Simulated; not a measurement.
# SiC/Be2C/HfN: a contact from a semiconductor to a metal

Is SiC/Be2C/HfN a contact for electrons or for holes? The semiconductor is SiC zinc blende(111), undoped, with its far face capped by hydrogen, and the metal is HfN rock salt(111), with Be2C fluorite(111) between them (whole trilayers). After relaxation the nearest pair at the metal is N–Be at 1.65 Å, along the normal. The common net has a side of 3.097 Å, which strains the semiconductor by +0.0 %, the layer between by +1.1 % and the metal by -3.3 %, against typed lattice constants near PBE's. The first steps treat the bulk crystals alone.

Main program and level: unnamed code; PBE DFT, plane waves, PAW files, in the first sound run; inputs show where later runs differ.

## Step 1: The structure

Symmetry: F-43m, No. 216, cubic system. Conventional cell: a = 4.380 Å, b = 4.380 Å, c = 4.380 Å, α = 90.00°, β = 90.00°, γ = 90.00°. Si has 4 C at 1.90 Å nearest. C has 4 Si at 1.90 Å nearest. Farther neighbours are not listed.

Coordinates:

```cif
data_structure
_symmetry_space_group_name_H-M 'F-43m'
_symmetry_Int_Tables_number 216
_cell_length_a 4.3799
_cell_length_b 4.3799
_cell_length_c 4.3799
_cell_angle_alpha 90.000
_cell_angle_beta 90.000
_cell_angle_gamma 90.000
_cell_volume 84.02
loop_
_atom_site_label
_atom_site_type_symbol
_atom_site_symmetry_multiplicity
_atom_site_Wyckoff_symbol
_atom_site_fract_x
_atom_site_fract_y
_atom_site_fract_z
_atom_site_occupancy
Si1 Si 4 a 0.00000 0.00000 0.00000 1
C1 C 4 c 0.25000 0.25000 0.25000 1
```

## Step 2: Layer spacing of the electrode, electrode SiC zinc blende(111)

The electrode is held to the junction's net and relaxed along the normal; its spacing is used for the ideal lead layers.

input.yaml

```yaml
crystal:
  lattice:
    - [3.097, 0.0, 0.0]
    - [-1.5485, 2.6820806755, 0.0]
    - [0.0, 0.0, 7.5866014998]
  atoms:
    - { symbol: Si, position: [0.0, 0.0, 0.0] }
    - { symbol: C, position: [0.0, 0.0, 0.25] }
    - { symbol: Si, position: [0.3333333333, 0.6666666667, 0.3333333333] }
    - { symbol: C, position: [0.3333333333, 0.6666666667, 0.5833333333] }
    - { symbol: Si, position: [0.6666666667, 0.3333333333, 0.6666666667] }
    - { symbol: C, position: [0.6666666667, 0.3333333333, 0.9166666667] }
kpoints:
  mp_grid: { grid: [12, 12, 4] }
scf:
  occupations: { method: fermi_dirac, width: 0.1 }
  max_iter: 150
hamiltonian:
  xc: pbe
relax:
  f_tol: 0.01
  max_steps: 40
  cell: { fix: [a, b, angles] }
```

Run with:

```sh
> dft run input.yaml --threads 4 --pin off --max-ram 10240MiB --backend cpu --events-out ev --progress --plain --runs-dir out
```

Numbers of over 12 decimals in the logs are rounded to 6 here.

Output:

```text
Engine: dft, aarch64-unknown-linux-gnu
Pseudopotentials: kind: paw
Pseudopotential: Si, paw, valence charge 4, recommended cutoff 420 eV (normal), Si.paw
Pseudopotential: C, paw, valence charge 4, recommended cutoff 420 eV (normal), C.paw
Functional definition: PBE
  parameter kappa = 0.804
  parameter beta = 0.066725
  exchange = pbe_x(kappa = kappa, mu = beta*pi^2/3)
  correlation = pbe_c(beta = beta)
Crystal: 6 atoms, lattice volume = 63.017 Å³
Basis set: ecut = 420 eV, 1225 PW (Γ), exchange–correlation on 48×48×108 points (8 copies of the dense FFT grid, shifted against one another)
Bands: 18, of which v1, the nominal top of the filled ones, is band 12 counted from 1 (11 counted from 0)
Symmetry: 18 space group operations
Space group: R3m (ITA 160), of the structure as read, at distance tolerance 4.0e-5 Å
k-points: 69 of 576 (time reversal used)
Non-local potential: Si, projectors of the file, l = 0: 2, l = 1: 2, l = 2: 2
Non-local potential: C, projectors of the file, l = 0: 2, l = 1: 2, l = 2: 1
PAW form: soft (Blöchl's): semilocal exchange-correlation on the pseudo side does not see the compensation charge
PAW one-centre angular grid: Si, 110 points (default); XC on 64 Gauss nodes
PAW one-centre angular grid: C, 110 points (default); XC on 64 Gauss nodes
Initial density: superposition of atomic densities (neutral atoms: chi_scale 0, normalization atom), corrected by the library's trained network
Initial wavefunctions: pseudopotential atomic-orbital guess
Functional: x = pbe(κ = 0.804, μ = 0.219515), c = pbe(β = 0.066725)
SCF iter   1: F=—  HF=-2661.480583 eV  |F-HF|=—  |Δ(HF+E_count)|=         —  Δρ=2.38e-3  dr2=3.80e-3  ethr=1.77e-3  ⟨swp⟩=5.7  Hψ=7146  notcnv=0
preconditioner: auto → none  [insulator: Δε(μ)=1.348 eV  Ē_g=11.854 eV  σ=0.100 eV  W_gap=1.00  n_scr=4 (ndim 8)  ℏωp=22.9 eV  f_vac=0.000  D(μ)=0.00/eV (n_scr^D=0)  ε∞_Penn≈4.7]
SCF iter   2: F=—  HF=-2661.480514 eV  |F-HF|=—  |Δ(HF+E_count)|=   6.86e-5  Δρ=5.54e-4  dr2=5.85e-5  ethr=1.58e-5  ⟨swp⟩=2.3  Hψ=2590  notcnv=0
SCF iter   3: F=—  HF=-2661.480679 eV  |F-HF|=—  |Δ(HF+E_count)|=   1.65e-4  Δρ=2.58e-4  dr2=1.20e-5  ethr=2.44e-7  ⟨swp⟩=2.8  Hψ=1980  notcnv=0
iter 4 did not close the SCF: its close was put off for the readings that it lacked (scf_convergence_deferred on its scf_iter line)
SCF iter   4: F=-2661.480725 eV  HF=-2661.480725 eV  |F-HF|=1.88e-7  |Δ(HF+E_count)|=   4.61e-5  Δρ=1.36e-5  dr2=5.17e-8  ethr=5.01e-8  ⟨swp⟩=2.0  Hψ=1946  notcnv=0
iter 5 did not close the SCF: its close was put off for the readings that it lacked (scf_convergence_deferred on its scf_iter line)
SCF iter   5: F=-2661.480725 eV  HF=-2661.480725 eV  |F-HF|=7.41e-10  |Δ(HF+E_count)|=   2.12e-7  Δρ=1.49e-6  dr2=9.24e-10  ethr=2.16e-10  ⟨swp⟩=2.0  Hψ=1968  notcnv=0
SCF iter   6: F=-2661.480725 eV  HF=-2661.480725 eV  |F-HF|=3.09e-11  |Δ(HF+E_count)|=  8.72e-10  Δρ=2.40e-7  dr2=2.16e-11  ethr=3.85e-12  ⟨swp⟩=1.4  Hψ=3467  notcnv=0
SCF 1 converged in 6 iterations: F = -2661.480725 eV  dr2 = 2.16e-11
  greatest PAW one-centre occupation: 0.643 electrons in one spin orbital (limit 2), on the C atom at site 5 (counted from 0), in its partial waves of l = 0
relax step   1: F+E_penalty+E_count = -2661.48072521 eV  Δ(F+E_penalty+E_count) = +0.000e0 eV  max|allowed force component| = 6.019e-4 eV/Å  Δτ_max = 0.0000 Å  P = -0.028 GPa  Ω = 63.017 Å³  fix = [a, b, alpha, beta, gamma]  reactions: a -0.015, b -0.015 GPa  (6 SCF iters, dr2 threshold 1.00e-7 eV, accepted)
Crystal: 6 atoms, lattice volume = 63.013 Å³
Initial density: handed on by an earlier stage of this run
Initial wavefunctions: those handed on with the density
iter 1 solved again at ethr=1.37e-9 eV; its pass at ethr=3.10e-3 eV (dr2=3.29e-7 eV) is discarded
SCF iter   1: F=—  HF=-2661.480711 eV  |F-HF|=—  |Δ(HF+E_count)|=         —  Δρ=2.20e-5  dr2=3.34e-7  ethr=1.37e-9  ⟨swp⟩=2.7  Hψ=6870  notcnv=0
preconditioner: auto → none  [insulator: Δε(μ)=1.373 eV  Ē_g=11.864 eV  σ=0.100 eV  W_gap=1.00  n_scr=4 (ndim 8)  ℏωp=22.9 eV  f_vac=0.000  D(μ)=0.00/eV (n_scr^D=0)  ε∞_Penn≈4.7]
SCF iter   2: F=—  HF=-2661.480735 eV  |F-HF|=—  |Δ(HF+E_count)|=   2.39e-5  Δρ=5.92e-6  dr2=1.72e-8  ethr=1.37e-9  ⟨swp⟩=2.0  Hψ=2070  notcnv=0
iter 3 did not close the SCF: its close was put off for the readings that it lacked (scf_convergence_deferred on its scf_iter line)
SCF iter   3: F=-2661.480735 eV  HF=-2661.480735 eV  |F-HF|=8.64e-11  |Δ(HF+E_count)|=   4.45e-9  Δρ=1.91e-6  dr2=1.30e-9  ethr=7.19e-11  ⟨swp⟩=2.1  Hψ=2054  notcnv=0
iter 4 did not close the SCF: its close was put off for the readings that it lacked (scf_convergence_deferred on its scf_iter line)
SCF iter   4: F=-2661.480735 eV  HF=-2661.480735 eV  |F-HF|=1.64e-11  |Δ(HF+E_count)|=  2.50e-11  Δρ=3.09e-7  dr2=2.37e-11  ethr=5.40e-12  ⟨swp⟩=2.0  Hψ=2072  notcnv=0
iter 5 did not close the SCF: its close was put off for the readings that it lacked (scf_convergence_deferred on its scf_iter line)
SCF iter   5: F=-2661.480735 eV  HF=-2661.480735 eV  |F-HF|=9.09e-13  |Δ(HF+E_count)|=  1.86e-11  Δρ=2.91e-8  dr2=3.26e-13  ethr=1.00e-12  ⟨swp⟩=1.0  Hψ=1242  notcnv=0
iter 6 did not close the SCF: its close was put off for the readings that it lacked (scf_convergence_deferred on its scf_iter line)
SCF iter   6: F=-2661.480735 eV  HF=-2661.480735 eV  |F-HF|=4.55e-13  |Δ(HF+E_count)|=  4.55e-13  Δρ=5.73e-9  dr2=1.10e-14  ethr=1.00e-12  ⟨swp⟩=1.0  Hψ=1242  notcnv=0
SCF iter   7: F=-2661.480735 eV  HF=-2661.480735 eV  |F-HF|=0.00e0  |Δ(HF+E_count)|=  1.36e-12  Δρ=1.24e-9  dr2=7.56e-16  ethr=1.00e-12  ⟨swp⟩=1.0  Hψ=2760  notcnv=0
SCF 2 converged in 7 iterations: F = -2661.480735 eV  dr2 = 7.56e-16
relax step   2: F+E_penalty+E_count = -2661.48073472 eV  Δ(F+E_penalty+E_count) = -9.504e-6 eV  max|allowed force component| = 1.022e-3 eV/Å  Δτ_max = 0.0000 Å  P = -0.011 GPa  Ω = 63.013 Å³  energy of the carried Pulay correction = +8.637e-6 eV  fix = [a, b, alpha, beta, gamma]  reactions: a -0.010, b -0.010 GPa  (7 SCF iters, dr2 threshold 7.10e-9 eV, accepted)
Initial wavefunctions: pseudopotential atomic-orbital guess (no wavefunctions were taken with the density)
iter 1 solved again at ethr=7.88e-8 eV; its pass at ethr=3.10e-3 eV (dr2=1.89e-5 eV) is discarded
SCF iter   1: F=—  HF=-2661.480711 eV  |F-HF|=—  |Δ(HF+E_count)|=         —  Δρ=4.10e-6  dr2=4.73e-9  ethr=7.88e-8  ⟨swp⟩=3.0  Hψ=10492  notcnv=0
eigensolver tolerance schedule: the retry pair's looser diagonalisation over-reported the residual by 3996.91 of it (diagonalisation noise at 0.11 of the residual, at the tolerance the schedule requests for it); recorded, not acted on — ethr = c·dr2/N_el stays at c = 1.0e-1
SCF iter   2: F=—  HF=-2661.480735 eV  |F-HF|=—  |Δ(HF+E_count)|=   2.40e-5  Δρ=2.24e-6  dr2=1.79e-9  ethr=1.97e-11  ⟨swp⟩=3.0  Hψ=2815  notcnv=0
SCF iter   3: F=—  HF=-2661.480735 eV  |F-HF|=—  |Δ(HF+E_count)|=  2.13e-10  Δρ=1.44e-6  dr2=6.54e-10  ethr=7.44e-12  ⟨swp⟩=1.0  Hψ=1242  notcnv=0
SCF iter   4: F=—  HF=-2661.480735 eV  |F-HF|=—  |Δ(HF+E_count)|=  4.27e-11  Δρ=9.20e-7  dr2=2.44e-10  ethr=2.73e-12  ⟨swp⟩=1.0  Hψ=1242  notcnv=0
SCF iter   5: F=—  HF=-2661.480735 eV  |F-HF|=—  |Δ(HF+E_count)|=  1.82e-12  Δρ=7.00e-7  dr2=1.37e-10  ethr=1.02e-12  ⟨swp⟩=1.0  Hψ=1242  notcnv=0
SCF iter   6: F=—  HF=-2661.480735 eV  |F-HF|=—  |Δ(HF+E_count)|=  9.09e-13  Δρ=5.39e-7  dr2=8.16e-11  ethr=1.00e-12  ⟨swp⟩=1.0  Hψ=1242  notcnv=0
iter 7 did not close the SCF: its close was put off for the readings that it lacked (scf_convergence_deferred on its scf_iter line)
SCF iter   7: F=-2661.480735 eV  HF=-2661.480735 eV  |F-HF|=1.82e-12  |Δ(HF+E_count)|=  9.09e-13  Δρ=2.86e-7  dr2=2.31e-11  ethr=1.00e-12  ⟨swp⟩=1.0  Hψ=1242  notcnv=0
iter 8 did not close the SCF: its close was put off for the readings that it lacked (scf_convergence_deferred on its scf_iter line)
SCF iter   8: F=-2661.480735 eV  HF=-2661.480735 eV  |F-HF|=4.55e-13  |Δ(HF+E_count)|=  9.09e-13  Δρ=1.04e-7  dr2=3.04e-12  ethr=1.00e-12  ⟨swp⟩=1.0  Hψ=1242  notcnv=0
iter 9 did not close the SCF: its close was put off for the readings that it lacked (scf_convergence_deferred on its scf_iter line)
SCF iter   9: F=-2661.480735 eV  HF=-2661.480735 eV  |F-HF|=4.55e-13  |Δ(HF+E_count)|=  9.09e-13  Δρ=3.64e-8  dr2=3.63e-13  ethr=1.00e-12  ⟨swp⟩=1.0  Hψ=1242  notcnv=0
iter 10 did not close the SCF: its close was put off for the readings that it lacked (scf_convergence_deferred on its scf_iter line)
SCF iter  10: F=-2661.480735 eV  HF=-2661.480735 eV  |F-HF|=1.36e-12  |Δ(HF+E_count)|=  4.55e-13  Δρ=3.81e-10  dr2=8.67e-17  ethr=1.00e-12  ⟨swp⟩=1.0  Hψ=1242  notcnv=0
SCF iter  11: F=-2661.480735 eV  HF=-2661.480735 eV  |F-HF|=9.09e-13  |Δ(HF+E_count)|=  9.09e-13  Δρ=4.02e-10  dr2=8.26e-17  ethr=1.00e-12  ⟨swp⟩=1.0  Hψ=2766  notcnv=0
SCF 3 converged in 11 iterations: F = -2661.480735 eV  dr2 = 8.26e-17
relax step   3: F+E_penalty+E_count = -2661.48073472 eV  Δ(F+E_penalty+E_count) = +2.274e-12 eV  max|allowed force component| = 1.022e-3 eV/Å  Δτ_max = 0.0000 Å  P = -0.012 GPa  Ω = 63.013 Å³  fix = [a, b, alpha, beta, gamma]  reactions: a -0.011, b -0.011 GPa  stress off target by 1.37e-2 GPa on what of the cell is left free  SCF on the basis re-selected at this cell (its energy is not comparable with the rows above)  (11 SCF iters)
basis re-selected at this cell: Δ(F+E_penalty+E_count) = +2.274e-12 eV, ΔP = -0.000 GPa vs the last step (what re-selecting the basis moved, of the pressure what is left beyond the Pulay correction that the steps carried, after the strain that the cell walked since its last selection, with what the two solves' SCF thresholds leave and, on support functions, any second-order correction that the steps lacked; it is no  [...]
SCF converged after 11 iterations
Free energy (F): -2661.480735 eV
Harris-Foulkes:  -2661.480735 eV  (|F-HF|=9.09e-13)
Internal energy: -2661.480680 eV  (E = F + TS)
E sigma→0 (E₀):  -2661.480708 eV
Entropy (-TS):   -0.000054 eV (-0.009 meV/atom)
Fermi energy:    10.071551 eV
--- Per-component energies (eV) ---
  E_band       = 82.509951
  E_kinetic    = 404.742827
  E_local      = -315.956988  (includes V_loc(G=0)·N_el)
  E_nonlocal   = 154.990211
  E_hartree    = 96.611039
  E_xc         = -315.708293
  E_vxc        = -327.066085  (∫ρ·V_xc dr)
  E_paw        = -1836.062422  (= ΣΔE_a)
  E_vpaw       = -27.422126  (= ΣTr[D̂ρ^β])
  E_aug_tail   = 0.000034  (compensation charges beyond the density's cutoff)
  E_ewald      = -850.097088
  E_smearing   = -0.000054  (= −TS)
  E_closure    = 0.000000  (closes the sum)
  Σ components = -2661.480735   (vs F -2661.480735, Δ=0.00e0)
--- Forces (eV/Å), atoms counted from 1 ---
  atom   1  Si    -0.00000000     0.00000000     0.00102225
  atom   2  C      0.00000000    -0.00000000    -0.00102214
  atom   3  Si    -0.00000000     0.00000000     0.00102225
  atom   4  C      0.00000000    -0.00000000    -0.00102214
  atom   5  Si    -0.00000000     0.00000000     0.00102225
  atom   6  C      0.00000000    -0.00000000    -0.00102214
  max |Σ_I F_I| component: 3.54e-7 eV/Å
--- Stress (GPa, compression-positive) ---
       -0.010601       0.000000      -0.000000
        0.000000      -0.010601      -0.000000
       -0.000000      -0.000000      -0.013740
  P = ⅓ Tr σ = -0.0116 GPa (-0.116 kbar)
--- Relaxed structure (2 steps of the walk, 2 accepted, 1 SCFs on fresh bases) ---
  F+E_penalty+E_count = -2661.48073472 eV   max|allowed force component| = 1.022e-3 eV/Å   (the final SCF, on the basis selected at the relaxed cell)
  cell:  # Å, volume = 63.0125 Å³
    - [3.097000, 0, 0]
    - [-1.548500, 2.682081, 0]
    - [0, 0, 7.586017]
  atoms:
    - { symbol: Si, position: [0, 0, -3.873759538431512e-6] }
    - { symbol: C, position: [0, 0, 0.250004] }
    - { symbol: Si, position: [0.333333, 0.666667, 0.333329] }
    - { symbol: C, position: [0.333333, 0.666667, 0.583337] }
    - { symbol: Si, position: [0.666667, 0.333333, 0.666663] }
    - { symbol: C, position: [0.666667, 0.333333, 0.916671] }
```

Elapsed: 6.9 s, on 4 threads of Arm Neoverse V1, shared host; peak memory 0.43 GiB.

Little changed from the start: no atom moved by 0.005 Å and no cell edge by 0.1 %.

Numbers from this step:

```
free energy  : -2661.4807 eV
Fermi energy : 10.07 eV
pressure     : -0.01165 GPa
```

(Continued in part 2 of 5.)

[Logs are printed without paths, hosts, clocks, repeated set-up lines and the standing remarks that a program may print on its own settings, such as how far it seeks lower states.]

[Hosts, paths, dates, database ids (printed as entryN), source tags and the programs' standing remarks are cut or masked in the printed files.]
